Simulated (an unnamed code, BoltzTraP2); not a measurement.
# InGaP2 (invented, CuAu-ordered zincblende type): band edges, effective masses and transport

How do electrons and holes move in InGaP2 (invented, CuAu-ordered zincblende type)? Find the band edges, their curvature and the transport coefficients against doping.

Program: the unnamed code. Level of theory: DFT PBE, scalar-relativistic, plane waves, PAW. Results are calculated unless marked as measured.

Report form: the programs' logs are mostly left out.

**1. The starting structure**

It takes space group P-4m2 (No. 115, tetragonal). Conventional cell: a = 3.952 Å, b = 3.952 Å, c = 5.589 Å, α = 90.00°, β = 90.00°, γ = 90.00°. Ga has 4 P at 2.42 Å nearest. In has 4 P at 2.42 Å nearest. P has 2 Ga at 2.42 Å and 2 In at 2.42 Å nearest. Farther neighbours are not listed.

Structure file:

```cif
data_structure
_symmetry_space_group_name_H-M 'P-4m2'
_symmetry_Int_Tables_number 115
_cell_length_a 3.9518
_cell_length_b 3.9518
_cell_length_c 5.5888
_cell_angle_alpha 90.000
_cell_angle_beta 90.000
_cell_angle_gamma 90.000
_cell_volume 87.28
loop_
_atom_site_label
_atom_site_type_symbol
_atom_site_symmetry_multiplicity
_atom_site_Wyckoff_symbol
_atom_site_fract_x
_atom_site_fract_y
_atom_site_fract_z
_atom_site_occupancy
Ga1 Ga 1 a 0.00000 0.00000 0.00000 1
In1 In 1 c 0.50000 0.50000 0.50000 1
P1 P 2 g 0.00000 0.50000 0.25000 1
```

**2. A first look on a coarse mesh**

A cheap first run: it tells metal from semiconductor and sets the mesh and the occupations of what follows.

Contents of input.yaml:

```yaml
crystal:
  lattice:
    - [3.95184, 0.0, 0.0]
    - [0.0, 3.95184, 0.0]
    - [0.0, 0.0, 5.58875]
  atoms:
    - { symbol: Ga, position: [0.0, 0.0, 0.0] }
    - { symbol: In, position: [0.5, 0.5, 0.5] }
    - { symbol: P, position: [0.0, 0.5, 0.25] }
    - { symbol: P, position: [0.5, 0.0, 0.75] }
kpoints:
  mp_grid: { grid: [4, 4, 4] }
hamiltonian:
  xc: pbe
scf:
  occupations: { method: gaussian, width: 0.1 }
output:
  forces: true
  stress: true
  eigenvalues: true
```

The run is started by

```
$ dft run input.yaml --threads 2 --pin off --max-ram 5120MiB --backend cpu --events-out ev --progress --plain --runs-dir out
```

The job ended after 1.8 s (2 threads of Arm Neoverse V2, shared host; peak memory 0.32 GiB).

A gap read on the k-mesh alone can miss the band edges.

Numbers from this step:

```yaml
free_energy: -10893.0352 eV
pressure: 7.415 GPa
energy_per_atom: -2723.2588 eV
volume_per_atom: 21.82 Å³
vbm_k: 0, 0, 0
cbm_k: 0, -0.5, -0.5
gap_on_the_ground_state_mesh: 1.204 eV
direct_gap_on_the_ground_state_mesh: 1.228 eV
```

Force by atom:

| atom | x (eV/Å) | y (eV/Å) | z (eV/Å) | size |
| --- | --- | --- | --- | --- |
| Ga1 | 0.00 | 0.00 | 0.00 | 0.00 |
| In2 | 0.00 | 0.00 | 0.00 | 0.00 |
| P3 | 0.00 | 0.00 | -1.81 | 1.81 |
| P4 | 0.00 | 0.00 | 1.81 | 1.81 |

The cell starts compressed (7.4 GPa), and the mesh shows a gap of 1.20 eV.

**3. Rough relaxation**

The start is far from rest, so a rough relaxation on the coarse mesh comes first.

input.yaml, as its differences from that of step 2:

```diff
@@ -11,3 +11,3 @@
 kpoints:
-  mp_grid: { grid: [4, 4, 4] }
+  mp_grid: { grid: [6, 6, 4] }
 hamiltonian:
@@ -20 +20,6 @@
   eigenvalues: true
+relax:
+  adjacent_minimum: "off"
+  f_tol: 0.05
+  max_steps: 80
+  cell: { stress_tol: 0.5 }
```

Run time: 13 s. Hardware: 2 threads; peak memory 0.36 GiB; 26 s of CPU time.

Relaxation path:

| step | energy less that of the first step (eV) | largest force component (eV/Å) | pressure (GPa) | volume (Å³) |
| --- | --- | --- | --- | --- |
| 1 | 0.0000 | 1.8003 | 7.31 | 87.28 |
| 2 | -0.3363 | 0.2188 | -0.18 | 94.39 |
| 3 | -0.3416 | 0.0410 | -0.03 | 94.23 |
| 4* | -0.3435 | 0.0409 | -0.02 | 94.23 |

Relaxation steps marked * repeat the geometry before them on a plane-wave basis chosen anew for their cell, so energy and pressure can jump there.

Forces are held to the 8 operations that the run works with; a distortion that breaks them can't arise in this run.

| conventional cell, symmetrised | before | after | change |
| --- | --- | --- | --- |
| a (Å) | 3.952 | 4.048 | +2.4 % |
| b (Å) | 3.952 | 4.048 | +2.4 % |
| c (Å) | 5.589 | 5.749 | +2.9 % |
| volume (Å³/atom) | 21.82 | 23.56 | +8.0 % |

The atoms that moved most (Å, as changes of fractional coordinates times the final cell):

| atom | dx | dy | dz | length |
| --- | --- | --- | --- | --- |
| P3 | 0.000 | 0.000 | -0.123 | 0.123 |
| P4 | 0.000 | 0.000 | 0.123 | 0.123 |

The relaxed structure:

```cif
data_structure
_symmetry_space_group_name_H-M 'P 1'
_symmetry_Int_Tables_number 1
_cell_length_a 4.0483
_cell_length_b 4.0483
_cell_length_c 5.7493
_cell_angle_alpha 90.000
_cell_angle_beta 90.000
_cell_angle_gamma 90.000
_cell_volume 94.23
loop_
_atom_site_label
_atom_site_type_symbol
_atom_site_fract_x
_atom_site_fract_y
_atom_site_fract_z
_atom_site_occupancy
Ga1 Ga 0.00000 0.00000 0.00000 1
In2 In 0.50000 0.50000 0.50000 1
P3 P 0.00000 0.50000 0.22857 1
P4 P 0.50000 0.00000 0.77143 1
```

Numbers from this step:

```
free energy                         : -10893.4576 eV
pressure                            : -0.02478 GPa
energy per atom                     : -2723.3644 eV
volume per atom                     : 23.56 Å³
CBM k                               : 0, 0, 0
gap on the ground-state mesh        : 0.7573 eV
direct gap on the ground-state mesh : 0.7573 eV
```

The relaxation ends with a largest force component of 0.041 eV/Å and a pressure of -0.02 GPa.

**4. Relaxation**

Gaps and masses hang on the geometry, which is therefore relaxed at this level first.

Contents of input.yaml:

```yaml
crystal:
  lattice:
    - [4.0483433461, 0.0, 0.0]
    - [0.0, 4.0483433461, 0.0]
    - [0.0, 0.0, 5.7493365547]
  atoms:
    - { symbol: Ga, position: [0.0, 0.0, 0.0] }
    - { symbol: In, position: [0.5, 0.5, 0.5] }
    - { symbol: P, position: [0.0, 0.5, 0.2285684709] }
    - { symbol: P, position: [0.5, 0.0, 0.7714315291] }
kpoints:
  mp_grid: { grid: [8, 8, 6] }
hamiltonian:
  xc: pbe
scf:
  occupations: { method: gaussian, width: 0.02 }
output:
  forces: true
  stress: true
  eigenvalues: true
relax:
  adjacent_minimum: "off"
  f_tol: 0.005
  max_steps: 80
  cell: { stress_tol: 0.05 }
```

It took 27 s on 2 threads; peak memory 0.42 GiB.

Relaxation path:

| step | energy less that of the first step (eV) | largest force component (eV/Å) | pressure (GPa) | volume (Å³) |
| --- | --- | --- | --- | --- |
| 1 | 0.0000 | 0.0431 | -0.01 | 94.23 |
| 2 | -0.0004 | 0.0134 | 0.05 | 94.16 |
| 3 | -0.0004 | 0.0003 | 0.01 | 94.21 |
| 4* | -0.0004 | 0.0003 | 0.01 | 94.21 |

Relaxation steps marked * repeat the geometry before them on a plane-wave basis chosen anew for their cell, so energy and pressure can jump there.

The run keeps the 8 symmetry operations that it works with, so distortions that break them were not tested.

| conventional cell, symmetrised | before | after | change |
| --- | --- | --- | --- |
| a (Å) | 4.048 | 4.042 | -0.2 % |
| b (Å) | 4.048 | 4.042 | -0.2 % |
| c (Å) | 5.749 | 5.766 | +0.3 % |
| volume (Å³/atom) | 23.56 | 23.55 | -0.0 % |

Final coordinates:

```xyz
4
Lattice="4.0422 0.0000 0.0000 0.0000 4.0422 0.0000 0.0000 0.0000 5.7658" Properties=species:S:1:pos:R:3 pbc="T T T"
Ga    0.0000    0.0000    0.0000
In    2.0211    2.0211    2.8829
P     0.0000    2.0211    1.3215
P     2.0211    0.0000    4.4442
```

Numbers from this step:

- free energy: -10893.4666 eV
- pressure: 0.005794 GPa
- energy per atom: -2723.3667 eV
- volume per atom: 23.55 Å³
- gap on the ground-state mesh: 0.7569 eV
- direct gap on the ground-state mesh: 0.7569 eV

The cell shrank by 0.0 % in volume.

**5. Tight relaxation**

The runs that follow take small differences, which need a base closer to rest than an ordinary relaxation gives.

Contents of input.yaml:

```yaml
crystal:
  lattice:
    - [4.0422257163, 0.0, 0.0]
    - [0.0, 4.0422257163, 0.0]
    - [0.0, 0.0, 5.7657700089]
  atoms:
    - { symbol: Ga, position: [0.0, 0.0, 0.0] }
    - { symbol: In, position: [0.5, 0.5, 0.5] }
    - { symbol: P, position: [0.0, 0.5, 0.2292023797] }
    - { symbol: P, position: [0.5, 0.0, 0.7707976203] }
kpoints:
  mp_grid: { grid: [8, 8, 6] }
hamiltonian:
  xc: pbe
scf:
  occupations: { method: fixed }
output:
  forces: true
  stress: true
  eigenvalues: true
  write_density: true
  write_potential: true
  elf: true
  volumetric_format: npy
relax:
  adjacent_minimum: "off"
  f_tol: 0.001
  max_steps: 60
  cell: { stress_tol: 0.01 }
```

Wall time 16 s (2 threads); peak memory 0.41 GiB; 32 s of CPU time.

Little changed from the start: no atom moved by 0.005 Å and no cell edge by 0.1 %.

Numbers from this step:

```
pressure : 0.005795 GPa
```

Electrostatic potential energy in the ac plane at fractional y = 0.000, with atoms of Ga and P within 0.2 Å of it. With pseudopotentials it is smooth inside the atoms' cores, unlike the true potential.

Ten even steps from '_' (-51 eV) to '@' (11 eV), each cell a mean:
```
++++++##%%@@%%%%%%@@%%##++++
++++**%%%%##**++**%%%%##**++
####%%%%##==..__::++%%%%%%##
%%@@@@%%**..______--##@@@@%%
@@@@@@%%**..______::##@@@@@@
@@@@@@@@##==____..++%%@@@@@@
@@@@@@@@%%##++++**%%@@@@@@@@
@@@@@@@@@@@@%%%%%%@@@@@@@@@@
@@@@@@@@@@@@@@@@@@@@@@@@@@@@
@@@@@@@@@@@@@@@@@@@@@@@@@@@@
@@@@@@@@@@@@@@@@@@@@@@@@@@@@
@@@@@@@@@@@@@@@@@@@@@@@@@@@@
@@@@@@@@@@@@@@@@@@@@@@@@@@@@
@@@@@@@@@@@@@@@@@@@@@@@@@@@@
@@@@@@@@@@@@@@@@@@@@@@@@@@@@
##%%%%@@@@@@@@@@@@@@@@@@%%##
++**##%%@@@@@@@@@@@@@@%%****
++++**##@@@@@@@@@@@@%%##++++
++++++##@@@@@@@@@@@@%%**++++
```
Columns run along a (4.0 Å; values clipped at the 3rd and 97th percentile), rows up along c (5.8 Å). Atoms in or near the plane, at fractional coordinates: Ga at (0.00, 0.00), P at (0.50, 0.77).

Valence density in the ac plane at fractional y = 0.000, with atoms of Ga and P within 0.2 Å of it. It is the smooth field of the valence electrons, not physical close to the nuclei.

Ten steps, logarithmic in the rise over the least value, from '0' (0 e/Å³) to '9' (41 e/Å³), each cell a mean:
```
86311111111147
53211111111124
11112211221111
00112210121100
00011100111100
00001111111000
00001112110000
00000111100000
00000000000000
00000000000000
00000000000000
00000000000000
00000000000000
00000000000000
00000000000000
11000000000001
32100000000012
76210000000146
98310000001158
```
Columns run along a (4.0 Å), rows up along c (5.8 Å). Atoms in or near the plane, at fractional coordinates: Ga at (0.00, 0.00), P at (0.50, 0.77).

ELF in the ac plane at fractional y = 0.000, with atoms of Ga and P within 0.2 Å of it. It is the smooth field of the valence electrons, not physical close to the nuclei.

Ten even steps from '0' (0.01) to '9' (0.90), each cell a mean:
```
00237888885310
11359988998421
22589943699732
23689600289853
23688400168742
11467632477631
00257888876410
00135788874200
00013566642100
00001233321000
00000011100000
00000000000000
00000000000000
11100000000011
22210000000122
22221000001222
12222100012222
00222322332210
20124555553210
```
Columns run along a (4.0 Å), rows up along c (5.8 Å). Atoms in or near the plane, at fractional coordinates: Ga at (0.00, 0.00), P at (0.50, 0.77).

**6. Bands over the whole zone**

A mesh of 14×14×10 points at fixed density shows where the extrema lie and feeds the interpolation.

input.yaml, the sections that differ from step 5:

```yaml
kpoints:
  mp_grid: { grid: [8, 8, 6] }
  band_path:
    path:
      - [[0.0, 0.0, 0.0], [0.0, 0.5, 0.0], [0.5, 0.5, 0.0], [0.0, 0.0, 0.0], [0.0, 0.0, 0.5], [0.0, 0.5, 0.5], [0.5, 0.5, 0.5], [0.0, 0.0, 0.5]]
      - [[0.0, 0.5, 0.0], [0.0, 0.5, 0.5]]
      - [[0.5, 0.5, 0.0], [0.5, 0.5, 0.5]]
    npoints: 8
scf:
  occupations: { method: gaussian, width: 0.01 }
  n_extra_bands: 10
output:
  eigenvalues: true
  boltztrap: { nscf_kmesh: [14, 14, 10] }
checkpoint:
  read: start.run
  write: ck
  compress: false
  write_wavefunctions: false
  write_every: 100000
# crystal, hamiltonian: as in step 5
# relax: removed
```

It took 31 s on 2 threads; peak memory 0.52 GiB.

This step gave:

- energy per atom: -2723.3666 eV

Electronic bands along the path, in eV, zero at the Fermi level of the run; v1 is the highest filled band, c1 the lowest empty one:

| point | v4 | v3 | v2 | v1 | c1 | c2 | c3 | c4 |
| --- | --- | --- | --- | --- | --- | --- | --- | --- |
| Γ | -2.83 | -0.55 | -0.38 | -0.38 | 0.38 | 1.43 | 1.70 | 3.59 |
| halfway | -2.99 | -2.46 | -1.56 | -0.61 | 1.53 | 2.34 | 3.66 | 4.03 |
| X | -3.51 | -3.24 | -1.79 | -1.16 | 2.03 | 3.13 | 4.49 | 4.80 |
| halfway | -3.19 | -3.00 | -2.85 | -2.31 | 2.23 | 2.58 | 2.73 | 3.15 |
| M | -2.96 | -2.79 | -2.79 | -2.61 | 1.34 | 1.34 | 1.45 | 1.81 |
| halfway | -3.47 | -3.40 | -1.89 | -1.80 | 1.94 | 2.79 | 3.97 | 4.00 |
| Γ | -2.83 | -0.55 | -0.38 | -0.38 | 0.38 | 1.43 | 1.70 | 3.59 |
| halfway | -2.62 | -2.08 | -0.89 | -0.89 | 1.41 | 1.59 | 2.40 | 3.12 |
| Z | -2.22 | -2.22 | -1.52 | -1.52 | 1.74 | 1.85 | 2.88 | 3.21 |
| halfway | -2.01 | -1.98 | -1.85 | -1.31 | 1.71 | 2.36 | 3.77 | 3.93 |
| R | -1.76 | -1.44 | -1.41 | -1.07 | 0.75 | 1.25 | 3.97 | 4.33 |
| halfway | -3.45 | -2.98 | -2.09 | -2.09 | 2.61 | 2.79 | 3.75 | 3.86 |
| A | -3.56 | -3.46 | -3.40 | -3.40 | 3.92 | 4.02 | 4.04 | 4.04 |
| halfway | -3.35 | -3.30 | -1.63 | -1.30 | 2.52 | 2.52 | 4.63 | 4.85 |
| Z | -2.22 | -2.22 | -1.52 | -1.52 | 1.74 | 1.85 | 2.88 | 3.21 |
| jump to X | -3.51 | -3.24 | -1.79 | -1.16 | 2.03 | 3.13 | 4.49 | 4.80 |
| halfway | -2.45 | -2.40 | -1.77 | -1.12 | 1.55 | 2.27 | 3.98 | 4.37 |
| R | -1.76 | -1.44 | -1.41 | -1.07 | 0.75 | 1.25 | 3.97 | 4.33 |
| jump to M | -2.96 | -2.79 | -2.79 | -2.61 | 1.34 | 1.34 | 1.45 | 1.81 |
| halfway | -3.23 | -3.12 | -3.12 | -3.11 | 2.31 | 2.31 | 2.47 | 2.62 |
| A | -3.56 | -3.46 | -3.40 | -3.40 | 3.92 | 4.02 | 4.04 | 4.04 |

The path shows a direct gap of 0.76 eV (valence top at Γ, conduction bottom at Γ).

**7. Search between mesh points**

An extremum need not lie on a mesh point. Small steps around each candidate give slope and curvature, and a Newton step moves towards the true extremum.

input.yaml, the sections that differ from step 6:

```yaml
kpoints:
  mp_grid: { grid: [8, 8, 6] }
output:
  eigenvalues: true
  eigenstates:
    kpoints:
      - [0.428571429, 0.428571429, 0.0]
      - [0.463625079, 0.428571429, 0.0]
      - [0.428571429, 0.463625079, 0.0]
      - [0.428571429, 0.428571429, 0.05]
      - [0.453358102, 0.453358102, 0.0]
      - [0.453358102, 0.403784755, 0.0]
      - [0.453358102, 0.428571429, 0.035355339]
      - [0.453358102, 0.428571429, -0.035355339]
      - [0.428571429, 0.453358102, 0.035355339]
      - [0.428571429, 0.453358102, -0.035355339]
      - [0.393517778, 0.428571429, 0.0]
      - [0.428571429, 0.393517778, 0.0]
      - [0.428571429, 0.428571429, -0.05]
      - [0.403784755, 0.403784755, 0.0]
      - [0.403784755, 0.453358102, 0.0]
      - [0.403784755, 0.428571429, -0.035355339]
      - [0.403784755, 0.428571429, 0.035355339]
      - [0.428571429, 0.403784755, -0.035355339]
      - [0.428571429, 0.403784755, 0.035355339]
# crystal, hamiltonian, scf, checkpoint: as in step 6
```

It took 8.7 s on 2 threads; peak memory 0.4 GiB.

**8. Locating the extrema**

input.yaml, the sections that differ from step 7:

```yaml
output:
  eigenvalues: true
  eigenstates:
    kpoints:
      - [0.448167277, 0.448167277, 0.0]
      - [0.459851828, 0.448167277, 0.0]
      - [0.448167277, 0.459851828, 0.0]
      - [0.448167277, 0.448167277, 0.016666667]
      - [0.456429502, 0.456429502, 0.0]
      - [0.456429502, 0.439905053, 0.0]
      - [0.456429502, 0.448167277, 0.011785113]
      - [0.456429502, 0.448167277, -0.011785113]
      - [0.448167277, 0.456429502, 0.011785113]
      - [0.448167277, 0.456429502, -0.011785113]
      - [0.436482727, 0.448167277, 0.0]
      - [0.448167277, 0.436482727, 0.0]
      - [0.448167277, 0.448167277, -0.016666667]
      - [0.439905053, 0.439905053, 0.0]
      - [0.439905053, 0.456429502, 0.0]
      - [0.439905053, 0.448167277, -0.011785113]
      - [0.439905053, 0.448167277, 0.011785113]
      - [0.448167277, 0.439905053, -0.011785113]
      - [0.448167277, 0.439905053, 0.011785113]
# crystal, kpoints, hamiltonian, scf, checkpoint: as in step 7
```

It took 8.9 s on 2 threads; peak memory 0.4 GiB.

**9. Curvature at the band edges**

The curvature is taken from levels at small steps around each extremum, in 13 directions and at two step lengths.

input.yaml, the sections that differ from step 8:

```yaml
output:
  eigenvalues: true
  eigenstates:
    kpoints:
      - [0.0, 0.0, 0.0]
      - [0.005146722, 0.0, 0.0]
      - [0.0, 0.005146722, 0.0]
      - [0.0, 0.0, 0.007341206]
      - [0.003639282, 0.003639282, 0.0]
      - [0.003639282, -0.003639282, 0.0]
      - [0.003639282, 0.0, 0.005191017]
      - [0.003639282, 0.0, -0.005191017]
      [... 204 more points cut here ...]
# crystal, kpoints, hamiltonian, scf, checkpoint: as in step 8
```

Run time: 28 s. Hardware: 2 threads; peak memory 0.52 GiB.

This step gave:

```yaml
gap: 0.7569 eV
least_direct_gap_at_the_extrema: 0.7569 eV
```

Principal masses from central differences at 0.008 and 0.03 1/Å; none where several bands meet, where no mass tensor could be fitted or where the gap at the point is too small for a parabola. Band extrema:

| band | point | k1 | k2 | k3 | valleys in the zone | degeneracy | E - E_VBM (eV) | direct gap there (eV) | m1 (m_e) | m2 (m_e) | m3 (m_e) | DOS mass of one valley (m_e) | conductivity mass (m_e) | non-parabolicity (1/eV) |
| --- | --- | --- | --- | --- | --- | --- | --- | --- | --- | --- | --- | --- | --- | --- |
| conduction | Γ | 0 | 0 | 0 | 1 | 1 | 0.7569 | 0.7569 | 0.0621 | 0.0621 | 0.0764 | 0.0665 | 0.0662 | 1.3 |
| conduction | R | 0 | -0.5 | -0.5 | 2 | 1 | 1.125 | 1.816 | 0.129 | 0.206 | 0.343 | 0.209 | 0.193 | - |
| conduction | Γ-M 0.90 | 0.4485 | 0.4485 | 0 | 4 | 1 | 1.714 | 3.937 | 0.251 | 0.288 | 2.01 | 0.526 | 0.378 | - |
| valence | Γ | 0 | 0 | 0 | 1 | 2 | 0 | 0.7569 | - | - | - | - | - | - |

Cartesian directions of the cell. Directional masses, by row:

| band | point | branch from the edge | offset from the edge (eV) | m along 100 (m_e) | m along 010 (m_e) | m along 001 (m_e) | m along 110 (m_e) | m along 101 (m_e) | m along 011 (m_e) | m along 111 (m_e) |
| --- | --- | --- | --- | --- | --- | --- | --- | --- | --- | --- |
| conduction | Γ | 1 | 0 | 0.0621 | 0.0621 | 0.0764 | 0.0621 | 0.0685 | 0.0685 | 0.0662 |
| conduction | R | 1 | 0 | 0.129 | 0.343 | 0.206 | 0.187 | 0.158 | 0.258 | 0.193 |
| conduction | Γ-M 0.90 | 1 | 0 | 0.503 | 0.503 | 0.251 | 2.04 | 0.336 | 0.336 | 0.602 |
| valence | Γ | 1 | 0 | 2.85 | 2.85 | 0.439 | 0.44 | 0.763 | 0.763 | 0.44 |
| valence | Γ | 2 | 0 | 0.0546 | 0.0546 | 0.439 | 0.0609 | 0.098 | 0.098 | 0.0861 |

Band alignment, in eV, zero at the valence-band maximum:

|  | energy (eV) |
| --- | --- |
| conduction Γ | 0.76 |
| conduction R | 1.12 |
| conduction Γ-M 0.90 | 1.71 |
| valence Γ | 0.00 |
| valence Γ | 0.00 |

The refined gap is 0.757 eV, within a few meV of the value on the ground-state mesh.

[end of part 1 of 2]

[Launcher and loader lines and one remark on files are left out of these logs.]

[Logs are printed without paths, hosts, clocks, repeated set-up lines and the standing remarks that a program may print on its own settings, such as how far it seeks lower states.]

[Hosts, paths, dates, database ids (printed as entryN), source tags and the programs' standing remarks are cut or masked in the printed files.]
